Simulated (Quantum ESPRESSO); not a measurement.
# The valence band of AuCu3 as photoemission sees it, part 7 of 11

Aim: the valence spectrum of AuCu3 from He I to hard X-rays, and which orbitals make each feature. Spin–orbit coupling is left out of the bands throughout.

Quantum ESPRESSO 7.5; DFT, LDA, plane waves, ultrasoft GBRV pseudopotentials, scalar-relativistic (the session's first sound run).

So far. Step 5 (The base run: bands): Of the bands kept, 3 cross the Fermi level on this path. Step 6 (With PBEsol: self-consistent run): The run ends at a pressure of -3.33 GPa.

## (8) Projected DOS and spectra

Level of this step: DFT, PBEsol, plane waves, ultrasoft GBRV pseudopotentials, scalar-relativistic (Quantum ESPRESSO).

projwfc.x splits the states by atom and shell, which the spectra need, since each shell has its own cross section.

The input, projwfc.in:

```
&projwfc
  prefix = 'pes'
  outdir = './tmp'
  filpdos = 'pes'
  ngauss = 0
  degauss = 0.00735
  DeltaE = 0.05
  Emin = -14.05
  Emax = 27.95
/
```

The run is started by

```bash
$ OMP_NUM_THREADS=1 mpirun -n 4 projwfc.x -nk 4 -in projwfc.in > projwfc.out
```

The log of the run:

```text
[banner, memory and clock lines left out]
Program PROJWFC v.7.5 starts

          URL

     ./tmp/pes.save/

     IMPORTANT: XC functional enforced from input :
     Exchange-correlation= PBESOL
                           (   1   4  10   8   0   0   0)
     Any further DFT definition will be discarded
     Please, verify this is what you really want

     G-vector sticks info

     Check: negative core charge=   -0.000010

     Gaussian broadening (read from input): ngauss,degauss=   0    0.007350

     Calling projwave ....

  Problem Sizes
  natomwfc =           48
  nbnd     =           46
  nkstot   =          120
  npwx     =         1523
  nkb      =           79

     Atomic states used for projection
     (read from pseudopotential files):

     state #   1: atom   1 (Au ), wfc  1 (l=2 m= 1)
     state #   2: atom   1 (Au ), wfc  1 (l=2 m= 2)
     state #   3: atom   1 (Au ), wfc  1 (l=2 m= 3)
     state #   4: atom   1 (Au ), wfc  1 (l=2 m= 4)
     state #   5: atom   1 (Au ), wfc  1 (l=2 m= 5)
     state #   6: atom   1 (Au ), wfc  2 (l=0 m= 1)
     state #   7: atom   1 (Au ), wfc  3 (l=1 m= 1)
     state #   8: atom   1 (Au ), wfc  3 (l=1 m= 2)
     state #   9: atom   1 (Au ), wfc  3 (l=1 m= 3)
     state #  10: atom   2 (Cu ), wfc  1 (l=0 m= 1)
     state #  11: atom   2 (Cu ), wfc  2 (l=1 m= 1)
     state #  12: atom   2 (Cu ), wfc  2 (l=1 m= 2)
     state #  13: atom   2 (Cu ), wfc  2 (l=1 m= 3)
     state #  14: atom   2 (Cu ), wfc  3 (l=2 m= 1)
     state #  15: atom   2 (Cu ), wfc  3 (l=2 m= 2)
     state #  16: atom   2 (Cu ), wfc  3 (l=2 m= 3)
     state #  17: atom   2 (Cu ), wfc  3 (l=2 m= 4)
     state #  18: atom   2 (Cu ), wfc  3 (l=2 m= 5)
     state #  19: atom   2 (Cu ), wfc  4 (l=0 m= 1)
     state #  20: atom   2 (Cu ), wfc  5 (l=1 m= 1)
     state #  21: atom   2 (Cu ), wfc  5 (l=1 m= 2)
     state #  22: atom   2 (Cu ), wfc  5 (l=1 m= 3)
     state #  23: atom   3 (Cu ), wfc  1 (l=0 m= 1)
     state #  24: atom   3 (Cu ), wfc  2 (l=1 m= 1)
     state #  25: atom   3 (Cu ), wfc  2 (l=1 m= 2)
[...]
state #  41: atom   4 (Cu ), wfc  3 (l=2 m= 2)
     state #  42: atom   4 (Cu ), wfc  3 (l=2 m= 3)
     state #  43: atom   4 (Cu ), wfc  3 (l=2 m= 4)
     state #  44: atom   4 (Cu ), wfc  3 (l=2 m= 5)
     state #  45: atom   4 (Cu ), wfc  4 (l=0 m= 1)
     state #  46: atom   4 (Cu ), wfc  5 (l=1 m= 1)
     state #  47: atom   4 (Cu ), wfc  5 (l=1 m= 2)
     state #  48: atom   4 (Cu ), wfc  5 (l=1 m= 3)

 k =   0.0000000000  0.0000000000  0.0000000000
==== e(   1) =   -96.16497 eV ====
     psi = 0.326*[#  10]+0.326*[#  23]+0.326*[#  36]+0.021*[#   6]
    |psi|^2 = 1.000
==== e(   2) =   -96.15640 eV ====
     psi = 0.332*[#  10]+0.332*[#  23]+0.332*[#  36]
    |psi|^2 = 1.000
==== e(   3) =   -96.15640 eV ====
     psi = 0.332*[#  10]+0.332*[#  23]+0.332*[#  36]
    |psi|^2 = 1.000
==== e(   4) =   -53.73568 eV ====
     psi = 0.130*[#  11]+0.130*[#  26]+0.130*[#  38]+0.101*[#  12]+0.101*[#  13]
          +0.101*[#  24]+0.101*[#  25]+0.101*[#  37]+0.101*[#  39]
    |psi|^2 = 1.000
==== e(   5) =   -53.73568 eV ====
     psi = 0.130*[#  11]+0.130*[#  26]+0.130*[#  38]+0.101*[#  12]+0.101*[#  13]
          +0.101*[#  24]+0.101*[#  25]+0.101*[#  37]+0.101*[#  39]
    |psi|^2 = 1.000
==== e(   6) =   -53.73568 eV ====
     psi = 0.130*[#  11]+0.130*[#  26]+0.130*[#  38]+0.101*[#  12]+0.101*[#  13]
          +0.101*[#  24]+0.101*[#  25]+0.101*[#  37]+0.101*[#  39]
    |psi|^2 = 1.000
==== e(   7) =   -53.70927 eV ====
     psi = 0.167*[#  12]+0.167*[#  13]+0.167*[#  24]+0.167*[#  25]+0.167*[#  37]
          +0.167*[#  39]
    |psi|^2 = 1.000
==== e(   8) =   -53.70927 eV ====
     psi = 0.167*[#  12]+0.167*[#  13]+0.167*[#  24]+0.167*[#  25]+0.167*[#  37]
          +0.167*[#  39]
    |psi|^2 = 1.000
==== e(   9) =   -53.70927 eV ====
     psi = 0.167*[#  12]+0.167*[#  13]+0.167*[#  24]+0.167*[#  25]+0.167*[#  37]
          +0.167*[#  39]
    |psi|^2 = 1.000
==== e(  10) =   -53.68474 eV ====
     psi = 0.203*[#  11]+0.203*[#  26]+0.203*[#  38]+0.065*[#  12]+0.065*[#  13]
          +0.065*[#  24]+0.065*[#  25]+0.065*[#  37]+0.065*[#  39]
    |psi|^2 = 1.000
==== e(  11) =   -53.68474 eV ====
     psi = 0.203*[#  11]+0.203*[#  26]+0.203*[#  38]+0.065*[#  12]+0.065*[#  13]
          +0.065*[#  24]+0.065*[#  25]+0.065*[#  37]+0.065*[#  39]
    |psi|^2 = 1.000
==== e(  12) =   -53.68474 eV ====
     psi = 0.203*[#  11]+0.203*[#  26]+0.203*[#  38]+0.065*[#  12]+0.065*[#  13]
          +0.065*[#  24]+0.065*[#  25]+0.065*[#  37]+0.065*[#  39]
    |psi|^2 = 1.000
==== e(  13) =     6.13668 eV ====
     psi = 0.422*[#   6]+0.186*[#  19]+0.186*[#  32]+0.186*[#  45]+0.006*[#  10]
          +0.006*[#  23]+0.006*[#  36]
    |psi|^2 = 1.000
==== e(  14) =     9.44789 eV ====
     psi = 0.345*[#   1]+0.345*[#   4]+0.066*[#  17]+0.052*[#  27]+0.052*[#  40]
          +0.025*[#  30]+0.025*[#  43]+0.024*[#  19]+0.024*[#  32]+0.024*[#  45]
          +0.012*[#  14]
    |psi|^2 = 0.994
==== e(  15) =     9.44789 eV ====
     psi = 0.345*[#   1]+0.345*[#   4]+0.066*[#  17]+0.052*[#  27]+0.052*[#  40]
          +0.025*[#  30]+0.025*[#  43]+0.024*[#  19]+0.024*[#  32]+0.024*[#  45]
          +0.012*[#  14]
    |psi|^2 = 0.994
==== e(  16) =    10.29230 eV ====
     psi = 0.220*[#   2]+0.220*[#   3]+0.220*[#   5]+0.071*[#  18]+0.071*[#  28]
          +0.071*[#  42]+0.020*[#  15]+0.020*[#  16]+0.020*[#  29]+0.020*[#  31]
          +0.020*[#  41]+0.020*[#  44]
    |psi|^2 = 0.993
[...]
psi = 0.220*[#   2]+0.220*[#   3]+0.220*[#   5]+0.071*[#  18]+0.071*[#  28]
          +0.071*[#  42]+0.020*[#  15]+0.020*[#  16]+0.020*[#  29]+0.020*[#  31]
          +0.020*[#  41]+0.020*[#  44]
[...]
psi = 0.220*[#   2]+0.220*[#   3]+0.220*[#   5]+0.071*[#  18]+0.071*[#  28]
          +0.071*[#  42]+0.020*[#  15]+0.020*[#  16]+0.020*[#  29]+0.020*[#  31]
          +0.020*[#  41]+0.020*[#  44]
[...]
psi = 0.280*[#  14]+0.210*[#  30]+0.210*[#  43]+0.070*[#  27]+0.070*[#  40]
          +0.059*[#   6]+0.024*[#  19]+0.024*[#  32]+0.024*[#  45]
[...]
+0.142*[#  44]+0.027*[#   2]+0.027*[#   3]+0.027*[#   5]+0.016*[#  18]
          +0.016*[#  28]+0.016*[#  42]
[...]
+0.142*[#  44]+0.027*[#   2]+0.027*[#   3]+0.027*[#   5]+0.016*[#  18]
          +0.016*[#  28]+0.016*[#  42]
[...]
+0.142*[#  44]+0.027*[#   2]+0.027*[#   3]+0.027*[#   5]+0.016*[#  18]
          +0.016*[#  28]+0.016*[#  42]
[...]
+0.076*[#  14]+0.060*[#   1]+0.060*[#   4]+0.001*[#  19]+0.001*[#  32]
          +0.001*[#  45]
[...]
+0.001*[#  14]
[...]
+0.162*[#  48]
[...]
+0.009*[#  46]+0.009*[#  48]
[...]
+0.009*[#  46]+0.009*[#  48]
[...]
+0.009*[#  46]+0.009*[#  48]
[...]
+0.003*[#  44]+0.001*[#  18]+0.001*[#  28]+0.001*[#  42]
[...]
k =   0.0000000000  0.0000000000  0.0714285714
[...]
+0.003*[#   8]+0.003*[#   9]
[...]
psi = 0.332*[#  10]+0.332*[#  23]+0.332*[#  36]
[...]
psi = 0.332*[#  10]+0.332*[#  23]+0.332*[#  36]
[...]
+0.101*[#  24]+0.101*[#  25]+0.101*[#  37]+0.101*[#  39]
[...]
+0.101*[#  24]+0.101*[#  25]+0.101*[#  37]+0.101*[#  39]
[...]
+0.102*[#  24]+0.102*[#  25]+0.102*[#  37]+0.102*[#  39]
[...]
+0.064*[#  24]+0.064*[#  25]+0.064*[#  37]+0.064*[#  39]
[...]
+0.065*[#  24]+0.065*[#  25]+0.065*[#  37]+0.065*[#  39]
[...]
+0.065*[#  24]+0.065*[#  25]+0.065*[#  37]+0.065*[#  39]
[...]
+0.003*[#  48]+0.002*[#  20]+0.002*[#  35]+0.002*[#  47]
[...]
+0.020*[#  41]+0.020*[#  44]
[...]
+0.009*[#  14]+0.002*[#   1]+0.002*[#   4]
[...]
+0.074*[#   1]+0.074*[#   4]+0.035*[#  17]
[...]
+0.072*[#   1]+0.072*[#   4]+0.048*[#  17]
[...]
+0.003*[#  47]+0.001*[#   7]+0.001*[#   8]+0.001*[#   9]
[...]
+0.160*[#  48]+0.001*[#   1]+0.001*[#   4]
[...]
k =   0.0000000000  0.0000000000  0.1428571429
[...]
psi = 0.331*[#  10]+0.331*[#  23]+0.331*[#  36]
[...]
psi = 0.332*[#  10]+0.332*[#  23]+0.332*[#  36]
[...]
+0.072*[#  14]+0.061*[#   1]+0.061*[#   4]
[...]
+0.063*[#  14]+0.015*[#   1]+0.015*[#   4]
[...]
+0.071*[#   1]+0.071*[#   4]+0.027*[#  17]
[...]
+0.110*[#  17]+0.054*[#   1]+0.054*[#   4]
[...]
k =   0.0000000000  0.0000000000  0.2142857143
[...]
psi = 0.330*[#  10]+0.330*[#  23]+0.330*[#  36]
[...]
psi = 0.332*[#  10]+0.332*[#  23]+0.332*[#  36]
[...]
+0.066*[#  14]+0.063*[#   1]+0.063*[#   4]
[...]
+0.148*[#  17]+0.044*[#   1]+0.044*[#   4]
[...]
k =   0.0000000000  0.0000000000  0.2857142857
[...]
+0.001*[#  19]+0.001*[#  32]+0.001*[#  45]
[...]
psi = 0.332*[#  10]+0.332*[#  23]+0.332*[#  36]
[...]
+0.068*[#   1]+0.068*[#   4]+0.048*[#  14]
[...]
+0.146*[#  14]+0.038*[#   1]+0.038*[#   4]
[...]
+0.001*[#   2]+0.001*[#   3]+0.001*[#   5]
[...]
k =   0.0000000000  0.0000000000  0.3571428571
[...]
psi = 0.332*[#  10]+0.332*[#  23]+0.332*[#  36]
[...]
k =   0.0000000000  0.0000000000  0.4285714286
[...]
psi = 0.333*[#  10]+0.333*[#  23]+0.333*[#  36]
[...]
k =   0.0000000000  0.0000000000 -0.5000000000
[...]
psi = 0.333*[#  10]+0.333*[#  23]+0.333*[#  36]
[...]
psi = 0.333*[#  11]+0.333*[#  26]+0.333*[#  38]
[...]
==== e(  23) =    12.56023 eV 
[... cut ...]
si = 0.165*[#  12]+0.165*[#  13]+0.165*[#  24]+0.165*[#  25]+0.165*[#  37]
[...]
+0.001*[#  48]+0.001*[#  10]+0.001*[#  23]+0.001*[#  36]
[...]
+0.002*[#   9]+0.001*[#   2]+0.001*[#   3]+0.001*[#   5]
[...]
+0.003*[#  32]+0.003*[#  45]+0.002*[#   6]
[...]
+0.001*[#   1]+0.001*[#   4]
[...]
+0.002*[#   3]+0.002*[#   5]
[...]
+0.001*[#   2]+0.001*[#   3]+0.001*[#   5]
[...]
+0.001*[#   1]+0.001*[#   4]
[...]
+0.027*[#  41]+0.027*[#  44]+0.026*[#  27]+0.026*[#  40]
[...]
+0.001*[#  20]+0.001*[#  35]+0.001*[#  47]
[...]
+0.014*[#  19]+0.014*[#  32]+0.014*[#  45]+0.007*[#  14]
[...]
+0.011*[#   3]+0.011*[#   5]
[...]
+0.004*[#  20]+0.004*[#  35]+0.004*[#  47]
[...]
+0.002*[#   7]+0.002*[#   8]+0.002*[#   9]
[...]
+0.004*[#  47]
[...]
+0.002*[#   7]+0.002*[#   8]+0.002*[#   9]
[...]
+0.002*[#  17]+0.002*[#  27]+0.002*[#  40]
[...]
+0.002*[#  17]+0.001*[#  27]+0.001*[#  40]
[...]
+0.001*[#  14]
[...]
+0.002*[#   6]
[...]
+0.002*[#  32]+0.002*[#  45]
[...]
k =   0.3571428571  0.4285714286 -0.5000000000
[...]
+0.002*[#   9]
[...]
+0.002*[#   9]
[...]
psi = 0.332*[#  10]+0.332*[#  23]+0.332*[#  36]
[...]
+0.002*[#  39]+0.002*[#  47]
[...]
+0.166*[#  39]+0.001*[#   7]+0.001*[#   8]+0.001*[#   9]
[...]
+0.166*[#  39]+0.001*[#   7]+0.001*[#   8]+0.001*[#   9]
[...]
psi = 0.164*[#  12]+0.164*[#  13]+0.164*[#  24]+0.164*[#  25]+0.164*[#  37]
[...]
+0.001*[#   8]+0.001*[#   9]
    |psi|^2 = 1.000
==== e(   8) =   -53.69481 eV ====
     psi = 0.159*[#  12]+0.159*[#  13]+0.159*[#  24]+0.159*[#  25]+0.159*[#  37]
          +0.159*[#  39]+0.014*[#  11]+0.014*[#  26]+0.014*[#  38]
    |psi|^2 = 1.000
==== e(   9) =   -53.69400 eV ====
     psi = 0.166*[#  12]+0.166*[#  13]+0.166*[#  24]+0.166*[#  25]+0.166*[#  37]
          +0.166*[#  39]
    |psi|^2 = 1.000
==== e(  10) =   -53.69244 eV ====
     psi = 0.166*[#  12]+0.166*[#  13]+0.166*[#  24]+0.166*[#  25]+0.166*[#  37]
          +0.166*[#  39]
    |psi|^2 = 1.000
==== e(  11) =   -53.68671 eV ====
     psi = 0.320*[#  11]+0.320*[#  26]+0.320*[#  38]+0.006*[#  12]+0.006*[#  13]
          +0.006*[#  24]+0.006*[#  25]+0.006*[#  37]+0.006*[#  39]
    |psi|^2 = 1.000
==== e(  12) =   -53.68457 eV ====
     psi = 0.331*[#  11]+0.331*[#  26]+0.331*[#  38]
    |psi|^2 = 1.000
==== e(  13) =     9.41413 eV ====
     psi = 0.207*[#   2]+0.207*[#   3]+0.207*[#   5]+0.060*[#  19]+0.060*[#  32]
[...]
+0.022*[#  41]+0.022*[#  44]+0.013*[#  20]+0.013*[#  35]+0.013*[#  47]
          +0.004*[#   7]+0.004*[#   8]+0.004*[#   9]+0.004*[#  14]+0.003*[#  30]
          +0.003*[#  43]
    |psi|^2 = 0.998
==== e(  14) =     9.54329 eV ====
     psi = 0.202*[#   2]+0.202*[#   3]+0.202*[#   5]+0.056*[#  19]+0.056*[#  32]
          +0.056*[#  45]+0.026*[#  15]+0.026*[#  16]+0.026*[#  29]+0.026*[#  31]
          +0.026*[#  41]+0.026*[#  44]+0.007*[#   6]+0.005*[#   7]+0.005*[#   8]
          +0.005*[#   9]+0.004*[#  14]+0.004*[#  21]+0.004*[#  22]+0.004*[#  33]
          +0.004*[#  34]+0.004*[#  46]+0.004*[#  48]+0.003*[#  30]+0.003*[#  43]
          +0.002*[#  18]+0.002*[#  28]+0.002*[#  42]+0.001*[#   1]+0.001*[#   4]
          +0.001*[#  27]+0.001*[#  40]
    |psi|^2 = 0.998
==== e(  15) =     9.54562 eV ====
     psi = 0.212*[#   2]+0.212*[#   3]+0.212*[#   5]+0.054*[#  19]+0.054*[#  32]
          +0.054*[#  45]+0.026*[#  15]+0.026*[#  16]+0.026*[#  29]+0.026*[#  31]
          +0.026*[#  41]+0.026*[#  44]+0.004*[#  1
```

Wall time 2.7 s (4 MPI ranks of Intel Xeon at 2.60GHz (Ice Lake), shared host).

Numbers from this step:

```yaml
share_of_occupied_states_in_no_projected_shell: 0.0065 of the occupied states in the window
dos_at_the_fermi_level: 1.053 states/eV/cell
```

The DOS has structure finer than the step of the table below, so its rows give means over 1 eV, whole bins alone (the curve runs from -11.5 to 12.0 eV). Peaks (eV: height): total -6.2: 6.08, -5.4: 12.6, -3.0: 15.3, -1.7: 18.8; Cu 3d -4.4: 3.04, -3.0: 13.3, -1.7: 16.8; Au 5d -6.1: 3.65, -5.4: 8.60, -1.7: 1.68; Cu 4p -5.4: 1.07, 9.4: 1.07, 10.0: 1.17, 11.1: 1.30; Cu 4s -6.5: 0.625, -6.3: 0.650, 7.4: 0.724, 9.4: 0.663.

The DOS by E, zero at the Fermi level; means over each step; values in states/eV/cell:

| E (eV) | total | Cu 3d | Au 5d | Cu 4p | Cu 4s | Au 6p | Au 6s |
| --- | --- | --- | --- | --- | --- | --- | --- |
| -10 | 0.0363 | 8.0e-5 | 1.8e-5 | 0.00248 | 0.0172 | 0.00424 | 0.0122 |
| -9 | 0.288 | 0.00146 | 0.00237 | 0.0536 | 0.0970 | 0.0683 | 0.0654 |
| -8 | 0.559 | 0.0107 | 0.0292 | 0.166 | 0.135 | 0.120 | 0.0980 |
| -7 | 1.08 | 0.0726 | 0.312 | 0.258 | 0.201 | 0.128 | 0.103 |
| -6 | 4.69 | 0.736 | 2.85 | 0.482 | 0.386 | 0.159 | 0.0735 |
| -5 | 5.24 | 0.971 | 3.49 | 0.479 | 0.0836 | 0.0911 | 0.112 |
| -4 | 3.75 | 2.24 | 0.766 | 0.362 | 0.147 | 0.117 | 0.0904 |
| -3 | 12.3 | 10.5 | 0.703 | 0.688 | 0.110 | 0.206 | 0.0123 |
| -2 | 13.4 | 12.0 | 0.946 | 0.228 | 0.0361 | 0.0559 | 0.00610 |
| -1 | 2.12 | 1.47 | 0.213 | 0.263 | 0.0736 | 0.0781 | 0.0168 |
| 0 | 1.13 | 0.421 | 0.115 | 0.403 | 0.0840 | 0.0673 | 0.0330 |
| 1 | 1.08 | 0.271 | 0.102 | 0.507 | 0.0970 | 0.0641 | 0.0342 |
| 2 | 0.923 | 0.174 | 0.0686 | 0.502 | 0.0862 | 0.0617 | 0.0272 |
| 3 | 0.843 | 0.135 | 0.0485 | 0.444 | 0.0840 | 0.0608 | 0.0662 |
| 4 | 1.02 | 0.136 | 0.0526 | 0.385 | 0.259 | 0.0723 | 0.110 |
| 5 | 1.12 | 0.111 | 0.0547 | 0.429 | 0.369 | 0.0750 | 0.0729 |
| 6 | 1.05 | 0.0827 | 0.0390 | 0.455 | 0.310 | 0.0810 | 0.0671 |
| 7 | 1.30 | 0.0856 | 0.0314 | 0.481 | 0.458 | 0.104 | 0.108 |
| 8 | 1.44 | 0.0787 | 0.0281 | 0.553 | 0.501 | 0.131 | 0.0933 |
| 9 | 1.61 | 0.0700 | 0.0256 | 0.702 | 0.467 | 0.149 | 0.116 |
| 10 | 1.48 | 0.0554 | 0.0199 | 0.758 | 0.314 | 0.166 | 0.0764 |
| 11 | 1.80 | 0.0492 | 0.0244 | 1.07 | 0.259 | 0.152 | 0.122 |

Maxima picked by a test of local sharpness, so broad peaks and shoulders can be missing; peaks within 0.45 eV of a curve's cut are left out. Valence peaks, by row:

| photon energy (eV) | binding energy (eV) | height (% of the maximum within 13 eV) | main shell | its share (%) |
| --- | --- | --- | --- | --- |
| 21.2 | 5.396 | 100 | Au 5d | 92.44 |
| 21.2 | 2.896 | 76.73 | Cu 3d | 78.27 |
| 21.2 | 1.796 | 90.14 | Cu 3d | 74.1 |
| 40.8 | 5.396 | 100 | Au 5d | 92.07 |
| 40.8 | 2.896 | 82.46 | Cu 3d | 80.38 |
| 40.8 | 1.846 | 96.88 | Cu 3d | 76.82 |
| 1487 | 5.396 | 96.11 | Au 5d | 90.39 |
| 1487 | 2.896 | 85.86 | Cu 3d | 81.51 |
| 1487 | 1.846 | 100 | Cu 3d | 78.59 |
| 8048 | 5.396 | 100 | Au 5d | 97.23 |
| 8048 | 3.046 | 24.7 | Au 5d | 69.59 |
| 8048 | 1.746 | 32.12 | Au 5d | 76.99 |
| 9252 | 5.396 | 100 | Au 5d | 97.09 |
| 9252 | 3.046 | 23.81 | Au 5d | 72.1 |
| 9252 | 1.746 | 31.02 | Au 5d | 79.61 |

Spectra as before, but with a recipe of its own (widths, and in some runs the light), which changes peak heights and what is resolved: Gaussian 0.45 eV, Lorentzian 0.05 eV plus 0.05 times the binding energy, unpolarised light, analyser at 54.7°, Fermi edge at 300 K; some photon energies differ too.

The two runs compared:

| quantity | this run | base run | difference |
| --- | --- | --- | --- |
| DOS at the Fermi level (states/eV/cell) | 1.0529 | 1.062 | -0.00910 |

(Continued in part 8 of 11.)

[Logs are printed without paths, hosts, clocks, repeated set-up lines and the standing remarks that a program may print on its own settings, such as how far it seeks lower states.]

[Hosts, paths, dates, database ids (printed as entryN), source tags and the programs' standing remarks are cut or masked in the printed files.]

[Maps of the electrostatic potential energy from the unnamed code leave out the sawtooth potential of an applied field or a dipole correction, so their vacuum need not be flat; work functions include it.]

[Peak lists hold at most the 14 tallest peaks of each spectrum; further lines can be left out.]
